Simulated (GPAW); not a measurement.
# In K ELNES/XANES of Sc3In (Pm-3m) from DFT, part 2 of 3

What does one-electron theory with a core hole give for the In K edge of Sc3In (Pm-3m)?

GPAW 26.7.0; X-ray absorption from dipole matrix elements to empty bands, plane-wave PAW LDA.

So far. Step 2 (Ground state of the crystal): The mesh shows no gap, so the system is treated as a metal and the core electron is put at the Fermi level (neutral cell). Step 3 (Spectrum without a core hole, In atom 1): Main maxima below 30 eV (height): 9.2 eV (1.39) and 25.8 eV (1.25). A K edge sees empty p states on the absorber.

## (5) Spectrum with XCH, In atom 1

The holes are 6.4 Å apart. In GPAW the data set carries the hole's charge, so charge=0 means a charged cell and charge=-1 a neutral one. The excited electron is kept in the cell, where it fills the lowest empty states and screens the hole. After the field has converged, empty bands are computed with the density fixed and the dipole matrix elements are summed.

xas.py

```python
import numpy as np
from ase import Atoms
from ase.parallel import parprint, paropen
from gpaw import GPAW, PW, FermiDirac, Mixer, MixerDif, setup_paths
from gpaw.test import gen
setup_paths.insert(0, '.')
gen('In', name='fch1s', xcname='LDA', corehole=(1, 0, 1), write_xml=True)
from gpaw.mpi import world
world.barrier()

atoms = Atoms('In2Sc6',
    cell=[[4.53040882, 0, 4.53040882],
     [0, 4.53040882, 4.53040882],
     [-4.53040882, 0, 4.53040882]],
    scaled_positions=[[0, 0, 0],
     [0.5, 0, 0.5],
     [0, 0.5, 0],
     [0.5, 0.5, 0.5],
     [0.5, 0, 0],
     [0, 0, 0.5],
     [0, 0.5, 0.5],
     [0.5, 0.5, 0]],
    pbc=True)
atoms.calc = calc = GPAW(legacy_gpaw=True, mode=PW(430), xc='LDA', setups={0: 'fch1s'},
    kpts={'size': (6, 6, 6), 'gamma': True}, occupations=FermiDirac(0.1),
    charge=-1, mixer=Mixer(0.1, 5, 50), maxiter=150,
    convergence={'density': 0.0001}, txt='scf.txt')
energy = atoms.get_potential_energy() + calc.get_reference_energy()
ef = calc.get_fermi_level()
out = dict(energy=energy, fermi=ef, forces=atoms.get_forces().tolist())
parprint(f'all-electron energy {energy:.4f} eV, Fermi level {ef:.4f} eV')
ev = np.array([[calc.get_eigenvalues(k, s) for k in range(len(calc.get_ibz_k_points()))] for s in range(calc.get_number_of_spins())])
out['homo'], out['lumo'], out['counts'] = ev[ev < ef].max(), ev[ev > ef].min(), sorted(set((ev < ef).sum((0, 2)).tolist()))
out['filled'] = (ev[:, 0] < ef).sum(1).tolist()

from ase.units import Ha
from gpaw.xas import dipole_matrix_elements
nb = int(calc.get_number_of_electrons() / 2) + 143
top, nb = nb, nb + 8 + nb // 12
nscf = calc.fixed_density(kpts={'size': (6, 6, 6), 'gamma': True}, nbands=nb,
    convergence={'bands': top, 'eigenstates': 1e-5}, maxiter=60, txt='nscf.txt')
cell = atoms.cell.array
ops = [cell.T @ U.T @ np.linalg.inv(cell.T) for U in nscf.wfs.kd.symmetry.op_scc]
E = np.arange(-6, 34, 0.1)
fwhm = np.interp(E, [4, 25], [7.91, 7.91])
Y, X, zero, highest = 0, 0, 1e9, 1e9
for spin in range(nscf.get_number_of_spins()):
    wfs = nscf.wfs
    A = dipole_matrix_elements(wfs.setups[0])
    eps = np.zeros((wfs.kd.nibzkpts, nb))
    d = np.zeros((3, A.shape[1], wfs.kd.nibzkpts, nb), complex)
    for kpt in wfs.kpt_u:
        if kpt.s == spin and 0 in kpt.P_ani:
            eps[kpt.k] = kpt.eps_n * Ha
            d[:, :, kpt.k] = (kpt.weight * wfs.nspins / 2) ** 0.5 * np.inner(A, kpt.P_ani[0])
    world.sum(eps)
    world.sum(d)
    T = np.einsum('amkn,bmkn->abkn', d, d.conj()).real
    T = sum(np.einsum('ai,ijkn,bj->abkn', R, T, R) for R in ops) / len(ops)
    empty = eps > ef
    zero, highest = min(zero, eps[empty].min()), min(highest, eps[:, top - 1].min())
    lines = [(eps, T, empty)] if spin == 0 else lines + [(eps, T, empty)]
for eps, T, empty in lines:
    f = np.einsum('aakn->akn', T).reshape(3, -1)
    x = eps.ravel() - zero
    w = np.interp(x, E, fwhm) / 2.35482
    g = np.exp(-0.5 * ((E[:, None] - x) / w) ** 2) / (w * (2 * np.pi) ** 0.5)
    Y = Y + (f * empty.ravel()) @ g.T
    X = X + (f * ~empty.ravel()) @ g.T
out.update(E=E.round(2).tolist(), xas=Y.tolist(), xes=X.tolist(), zero=zero, valid=highest - zero, nk=len(eps), nb=nb)
for i in range(0, len(E), 10):
    parprint(f'{E[i]:7.2f}', *(f'{v:10.3e}' for v in Y[:, i]))
import json
with paropen('out.json', 'w') as f:
    json.dump(out, f)
```

Started as:

```bash
$ OMP_NUM_THREADS=1 mpirun -n 2 gpaw python xas.py
```

Numbers of over 12 decimals in the logs are rounded to 6 here.

Log:

```text
Input parameters:
  charge: -1
  convergence: {density: 0.0001}
  kpts: {gamma: True,
         size: (6, 6, 6)}
  maxiter: 150
  mixer: {backend: pulay,
          beta: 0.1,
          method: separate,
          nmaxold: 5,
          weight: 50}
  mode: {ecut: 430.0,
         name: pw}
  occupations: {fixmagmom: False,
                name: fermi-dirac,
                width: 0.1}
  setups: {0: fch1s}

Initialize ...

[... PAW data sets ...]

Reference energy: -416116.963653  # eV

Spin-paired calculation

[... convergence settings ...]
Symmetries present (total): 48
  [... symmetry matrices ...]

216 k-points: 6 x 6 x 6 Monkhorst-Pack grid + [1/12,1/12,1/12]
16 k-points in the irreducible part of the Brillouin zone
       k-points in crystal coordinates                weights
   0:     0.00000000    0.00000000    0.00000000          1/216
   1:     0.16666667    0.16666667    0.00000000          8/216
   2:     0.16666667    0.16666667    0.16666667          6/216
   3:     0.33333333    0.16666667    0.00000000         12/216
   4:     0.33333333    0.33333333   -0.33333333         12/216
   5:     0.33333333    0.33333333    0.00000000          8/216
   6:     0.33333333    0.33333333    0.16666667         24/216
   7:     0.33333333    0.33333333    0.33333333          6/216
   8:     0.50000000    0.33333333   -0.33333333         24/216
   9:     0.50000000    0.33333333    0.00000000         24/216
          ...
  15:     0.50000000    0.50000000    0.50000000          3/216

Wave functions: Plane wave expansion
  Cutoff energy: 430.000 eV
  Number of coefficients (min, max): 3719, 3812
  Pulay-stress correction: 0.000000 eV/Ang^3 (de/decut=0.000000)
  Using FFTW library
  Wavefunction extrapolation:
    Improved wavefunction reuse through dual PAW basis

Occupation numbers: Fermi-Dirac:
  width: 0.1000  # eV

Eigensolver
   Davidson(niter=2)

Densities:
  Coarse grid: 32*32*32 grid
  Fine grid: 64*64*64 grid
  Total Charge: 0.000000

Density mixing:
  Method: separate
  Backend: pulay
  Linear mixing parameter: 0.1
  old densities: 5
  Width of damping distribution: 1.1
  Damping of long wavelength oscillations: 50

[... Hamiltonian set-up ...]
Number of atoms: 8
Number of atomic orbitals: 96
Number of bands in calculation: 60
Number of valence electrons: 93
Bands to converge: occupied

... initialized

Initializing position-dependent things.

Density initialized from atomic densities
Creating initial wave functions:
  60 bands from LCAO basis set

              Sc

         Sc         Sc

             In
              Sc

       Sc         Sc

             In

Atomic positions and initial magnetic moments

Positions:
   0 In     0.000000    0.000000    0.000000    ( 0.0000,  0.0000,  0.0000)
   1 In     0.000000    0.000000    4.530409    ( 0.0000,  0.0000,  0.0000)
   2 Sc     0.000000    2.265204    2.265204    ( 0.0000,  0.0000,  0.0000)
   3 Sc     0.000000    2.265204    6.795613    ( 0.0000,  0.0000,  0.0000)
   4 Sc     2.265204    0.000000    2.265204    ( 0.0000,  0.0000,  0.0000)
   5 Sc    -2.265204    0.000000    2.265204    ( 0.0000,  0.0000,  0.0000)
   6 Sc    -2.265204    2.265204    4.530409    ( 0.0000,  0.0000,  0.0000)
   7 Sc     2.265204    2.265204    4.530409    ( 0.0000,  0.0000,  0.0000)

Unit cell:
           periodic     x           y           z      points  spacing
  1. axis:    yes    4.530409    0.000000    4.530409    32     0.1635
  2. axis:    yes    0.000000    4.530409    4.530409    32     0.1416
  3. axis:    yes   -4.530409    0.000000    4.530409    32     0.1635

  Lengths:   6.406966   6.406966   6.406966
  Angles:   60.000000  90.000000  60.000000

Effective grid spacing dv^(1/3) = 0.1784

iter:   1   -51.338421
iter:   2   -50.712929   -0.09  -1.34
iter:   3   -49.793157   +0.07  -1.40
iter:   4   -49.607171   -0.59  -1.71
iter:   5   -49.619333   -0.95  -1.78
iter:   6   -49.581943c  -1.29  -1.80
iter:   7   -50.042944   -0.63  -1.87
iter:   8   -49.578015   -1.48  -1.98
iter:   9   -49.564084   -1.14  -2.35
iter:  10   -49.720396   -1.14  -2.54
iter:  11   -49.823789   -1.32  -2.20
iter:  12   -49.530603   -1.25  -2.11
iter:  13   -49.567997   -2.58  -2.90
iter:  14   -49.556897c  -1.65  -2.51
iter:  15   -49.552072c  -2.43  -2.79
iter:  16   -49.546336c  -2.87  -2.85
iter:  17   -49.550891c  -2.73  -3.14
iter:  18   -49.546712c  -3.58  -2.95
iter:  19   -49.546217c  -3.58  -3.34
iter:  20   -49.546265c  -4.01  -3.80
iter:  21   -49.546316c  -4.03  -3.96
iter:  22   -49.546245c  -4.41  -3.89
iter:  23   -49.546247c  -5.09  -4.09c
iter:  24   -49.546251c  -5.22  -4.21c
iter:  25   -49.546250c  -5.50  -4.63c
iter:  26   -49.546256c  -5.72  -4.44c
iter:  27   -49.546260c  -5.53  -4.62c
iter:  28   -49.546255c  -5.92  -5.02c
iter:  29   -49.546256c  -5.99  -4.81c
[...]
iter:  45   -49.546257c  -7.18  -7.47c
iter:  46   -49.546257c  -7.26  -7.50c
iter:  47   -49.546257c  -7.38  -7.43c
iter:  48   -49.546257c  -7.46c -7.63c

Converged after 48 iterations.

Dipole moment: (-0.000000, -0.000000, -0.000000) |e|*Ang

Energy contributions relative to reference atoms: (reference = -416116.963653)

Kinetic:        +11.452180
Potential:      -10.016264
External:        +0.000000
XC:             -52.549465
Entropy (-ST):   -0.452657
Local:           +1.793621
SIC:             +0.000000
--------------------------
Free energy:    -49.772585
Extrapolated:   -49.546257

Showing only first 2 kpts
 Kpt  Band  Eigenvalues  Occupancy
  0    44      5.69987    1.99976
  0    45      6.26426    1.93515
  0    46      6.26426    1.93515
  0    47      6.26426    1.93515

  1    44      5.63134    1.99988
  1    45      5.94457    1.99726
  1    46      6.29531    1.91257
[...]
Fermi level: 6.60385

No gap
No difference between direct/indirect transitions

Forces in eV/Ang:
  0 In    0.00000    0.00000   -0.00000
  1 In    0.00000    0.00000    0.00000
  2 Sc    0.00000    0.00000    0.00000
  3 Sc    0.00000   -0.00000   -0.00000
  4 Sc    0.00000    0.00000    0.00000
  5 Sc    0.00000   -0.00000    0.00000
  6 Sc   -0.00000    0.00000   -0.00000
  7 Sc   -0.00000   -0.00000    0.00000
Scalar-relativistic atomic LDA calculation for In (Indium, Z=49)
Core hole in 1s state (1s occupation: 1.0)
750 radial gridpoints.
|------------------------------------------------|
|------------------------------------------------|
[... the atom generator's iteration count ...]

Energy contributions:
-------------------------
Kinetic:    +5011.498431
XC:          -139.186330
Potential:  -9717.082001
-------------------------
Total:      -4844.769900

state      eigenvalue         ekin         rmax
-----------------------------------------------
1s^1.0 : -1041.429737  1307.814509        0.019
2s^2.0 :  -158.894443   276.621694        0.107
2p^6.0 :  -144.457712   265.266805        0.085
3s^2.0 :   -30.906173    78.936934        0.310
3p^6.0 :   -25.920716    73.967952        0.302
3d^10.0:   -17.751812    67.653522        0.251
4s^2.0 :    -5.129466    21.303129        0.750
4p^6.0 :    -3.583045    18.210022        0.788
4d^10.0:    -1.255654    12.089910        0.885
5s^2.0 :    -0.660150     2.990870        1.992
5p^1.0 :    -0.387573     1.875673        2.413
-----------------------------------------------
(units: Bohr and Hartree)

Generating PAW setup
Kinetic energy of the core from tauc = 5003.343445099466
Cutoffs:
rc(s)=2.240
rc(p)=2.350
rc(d)=2.170
rc(vbar)=2.230
rc(comp)=2.150
rc(nct)=2.350

Kinetic energy of the core states: 4882.741918
Charge: 1.0
Core electrons: 35.0
Valence electrons: 13.0
Pseudo-core charge: 0.399899
Shape function alpha=2.163
Pseudo-electron charge 6.108974
state    eigenvalue         norm
--------------------------------
5s(2) :    -0.660150     1.151852
*s    :     0.339850
5p(1) :    -0.387573     1.028477
*p    :     0.612427
4d(10):    -1.255654     0.237689
*d    :    -0.255654
--------------------------------

Diagonalizing with gridspacing h=0.050

state   all-electron     PAW
-------------------------------
5s:      -0.660150    -0.661222
5p:      -0.387573    -0.389203
4d:      -1.255654    -1.256519
*f:                   -0.025681
-------------------------------
all-electron energy -416166.5099 eV, Fermi level 6.6038 eV
[...]
31.00  1.506e-08  1.506e-08  1.506e-08
  32.00  1.444e-08  1.444e-08  1.444e-08
  33.00  1.402e-08  1.402e-08  1.402e-08
```

Elapsed: 12 min, on 2 MPI ranks of Arm Neoverse N1, shared host; peak memory 0.48 GiB.

The In K spectrum, In atom 1, excited-electron core hole (neutral cell) (energy from the lowest empty level; intensity scaled to a mean of 1 over the first 20 eV):

```
E (eV)  intensity
  -2.0       0.15
  -1.0       0.24
   0.0       0.35
   1.0       0.49
   2.0       0.65
   3.0       0.83
   4.0       1.01
   5.0       1.17
   6.0       1.30
   7.0       1.37
   8.0       1.38
   9.0       1.34
  10.0       1.26
  11.0       1.16
  12.0       1.06
  13.0       0.97
  14.0       0.91
  15.0       0.87
  16.0       0.85
  17.0       0.85
  18.0       0.88
  19.0       0.92
  20.0       0.97
  21.0       1.03
  22.0       1.09
  23.0       1.13
  24.0       1.16
  25.0       1.16
  26.0       1.14
  27.0       1.09
  28.0       1.04
  29.0       0.98
  30.0       0.92
  31.0       0.88
  32.0       0.84
```

Main maxima below 29 eV (height): 7.8 eV (1.38) and 24.6 eV (1.16). 

## (6) Reference energy of the cell

The cell changes for the next run, so it gets a reference energy of its own.

scf.py

```python
import numpy as np
from ase import Atoms
from ase.parallel import parprint, paropen
from gpaw import GPAW, PW, FermiDirac, Mixer, MixerDif, setup_paths
from gpaw.test import gen
setup_paths.insert(0, '.')
gen('In', name='nch1s', xcname='LDA', corehole=(1, 0, 0), write_xml=True)
from gpaw.mpi import world
world.barrier()

atoms = Atoms('InSc3',
    cell=[[4.53040882, 0, 0],
     [0, 4.53040882, 0],
     [0, 0, 4.53040882]],
    scaled_positions=[[0, 0, 0],
     [0, 0.5, 0.5],
     [0.5, 0, 0.5],
     [0.5, 0.5, 0]],
    pbc=True)
atoms.calc = calc = GPAW(legacy_gpaw=True, mode=PW(430), xc='LDA', setups={0: 'nch1s'},
    kpts={'size': (6, 6, 6), 'gamma': True}, occupations=FermiDirac(0.1),
    charge=0, mixer=Mixer(0.1, 5, 50), maxiter=150,
    convergence={'density': 0.0001}, txt='scf.txt')
energy = atoms.get_potential_energy() + calc.get_reference_energy()
ef = calc.get_fermi_level()
out = dict(energy=energy, fermi=ef, forces=atoms.get_forces().tolist())
parprint(f'all-electron energy {energy:.4f} eV, Fermi level {ef:.4f} eV')
ev = np.array([[calc.get_eigenvalues(k, s) for k in range(len(calc.get_ibz_k_points()))] for s in range(calc.get_number_of_spins())])
out['homo'], out['lumo'], out['counts'] = ev[ev < ef].max(), ev[ev > ef].min(), sorted(set((ev < ef).sum((0, 2)).tolist()))
out['filled'] = (ev[:, 0] < ef).sum(1).tolist()
import json
with paropen('out.json', 'w') as f:
    json.dump(out, f)
```

Started as:

```bash
$ OMP_NUM_THREADS=1 mpirun -n 2 gpaw python scf.py
```

Log:

```text
Input parameters:
  convergence: {density: 0.0001}
  kpts: {gamma: True,
         size: (6, 6, 6)}
  maxiter: 150
  mixer: {backend: pulay,
          beta: 0.1,
          method: separate,
          nmaxold: 5,
          weight: 50}
  mode: {ecut: 430.0,
         name: pw}
  occupations: {fixmagmom: False,
                name: fermi-dirac,
                width: 0.1}
  setups: {0: nch1s}

Initialize ...

[...]
*s    :     0.688594
5p(1) :    -0.099218     1.008179
*p    :     0.900782
4d(10):    -0.688051     0.308169
*d    :     0.311949
--------------------------------

Diagonalizing with gridspacing h=0.050

state   all-electron     PAW
-------------------------------
5s:      -0.311406    -0.312130
5p:      -0.099218    -0.099945
4d:      -0.688051    -0.689005
*f:                    0.063553
-------------------------------
all-electron energy -222079.4198 eV, Fermi level 6.4074 eV
[key lines of the parts left out:]
Converged after 97 iterations.
Dipole moment: (-0.000000, -0.000000, -0.000000) |e|*Ang
Free energy:    -20.354145
Fermi level: 6.40737
```

It took 2.3 min on 2 MPI ranks; peak memory 0.2 GiB; 4.5 min of CPU time.

Reference energy: -222079.420 eV with the cores included.

## (7) Spectrum with XCH, In atom 1

A smaller cell brings the holes closer; here they are 4.5 Å apart.

Changed against the first core-hole run: supercell atoms from 8 to 4.

Edit xas.py of step 5 so:

```diff
@@ -10,13 +10,9 @@
 
-atoms = Atoms('In2Sc6',
-    cell=[[4.53040882, 0, 4.53040882],
-     [0, 4.53040882, 4.53040882],
-     [-4.53040882, 0, 4.53040882]],
+atoms = Atoms('InSc3',
+    cell=[[4.53040882, 0, 0],
+     [0, 4.53040882, 0],
+     [0, 0, 4.53040882]],
     scaled_positions=[[0, 0, 0],
+     [0, 0.5, 0.5],
      [0.5, 0, 0.5],
-     [0, 0.5, 0],
-     [0.5, 0.5, 0.5],
-     [0.5, 0, 0],
-     [0, 0, 0.5],
-     [0, 0.5, 0.5],
      [0.5, 0.5, 0]],
@@ -37,3 +33,3 @@
 from gpaw.xas import dipole_matrix_elements
-nb = int(calc.get_number_of_electrons() / 2) + 143
+nb = int(calc.get_number_of_electrons() / 2) + 73
 top, nb = nb, nb + 8 + nb // 12
```

Started as:

```bash
$ OMP_NUM_THREADS=1 mpirun -n 2 gpaw python xas.py
```

Log:

```text
Input parameters:
  charge: -1
  convergence: {density: 0.0001}
  kpts: {gamma: True,
         size: (6, 6, 6)}
  maxiter: 150
  mixer: {backend: pulay,
          beta: 0.1,
          method: separate,
          nmaxold: 5,
          weight: 50}
  mode: {ecut: 430.0,
         name: pw}
  occupations: {fixmagmom: False,
                name: fermi-dirac,
                width: 0.1}
  setups: {0: fch1s}

Initialize ...

[...]
*d    :    -0.255654
--------------------------------

Diagonalizing with gridspacing h=0.050

state   all-electron     PAW
-------------------------------
5s:      -0.660150    -0.661222
5p:      -0.387573    -0.389203
4d:      -1.255654    -1.256519
*f:                   -0.025681
-------------------------------
all-electron energy -194087.0595 eV, Fermi level 6.7819 eV
[...]
32.00  1.455e-08  1.455e-08  1.455e-08
  33.00  1.423e-08  1.423e-08  1.423e-08
[key lines of the parts left out:]
Converged after 34 iterations.
Dipole moment: (-0.000000, -0.000000, -0.000000) |e|*Ang
Free energy:    -29.390941
Fermi level: 6.78189
```

Wall time 2.9 min (2 MPI ranks); peak memory 0.27 GiB; 5.8 min of CPU time.

```
E (eV)  first run  this run
  -2.0       0.15      0.16
  -1.0       0.24      0.24
   0.0       0.35      0.35
   1.0       0.49      0.49
   2.0       0.65      0.66
   3.0       0.83      0.84
   4.0       1.01      1.02
   5.0       1.17      1.18
   6.0       1.30      1.30
   7.0       1.37      1.37
   8.0       1.38      1.38
   9.0       1.34      1.34
  10.0       1.26      1.25
  11.0       1.16      1.15
  12.0       1.06      1.05
  13.0       0.97      0.96
  14.0       0.91      0.90
  15.0       0.87      0.86
  16.0       0.85      0.85
  17.0       0.85      0.86
  18.0       0.88      0.89
  19.0       0.92      0.93
  20.0       0.97      0.98
  21.0       1.03      1.04
  22.0       1.09      1.09
  23.0       1.13      1.13
  24.0       1.16      1.15
  25.0       1.16      1.14
  26.0       1.14      1.12
  27.0       1.09      1.08
  28.0       1.04      1.02
  29.0       0.98      0.97
  30.0       0.92      0.92
  31.0       0.88      0.88
  32.0       0.84      0.85
```

The scaled spectrum changes by 1 % r.m.s. The highest intensity below 24 eV goes from 7.8 eV (1.38) to 7.6 eV (1.39).

The photon energy of the zero moves by +0.02 eV.

(Continued in part 3 of 3.)

[Banner, clock and machine lines of the logs are left out without a mark of their own.]

[Logs are printed without paths, hosts, clocks, repeated set-up lines and the standing remarks that a program may print on its own settings, such as how far it seeks lower states.]

[Hosts, paths, dates, database ids (printed as entryN), source tags and the programs' standing remarks are cut or masked in the printed files.]

[Lists of maxima count a maximum above −3 eV only where it reaches 4 % of the highest in the window and stands out from its surroundings by 2 % of it (1.5 % where it reaches 55 %); shoulders and weaker maxima are passed over, and of the rest the first, up to two pre-edge ones and the few strongest are named.]
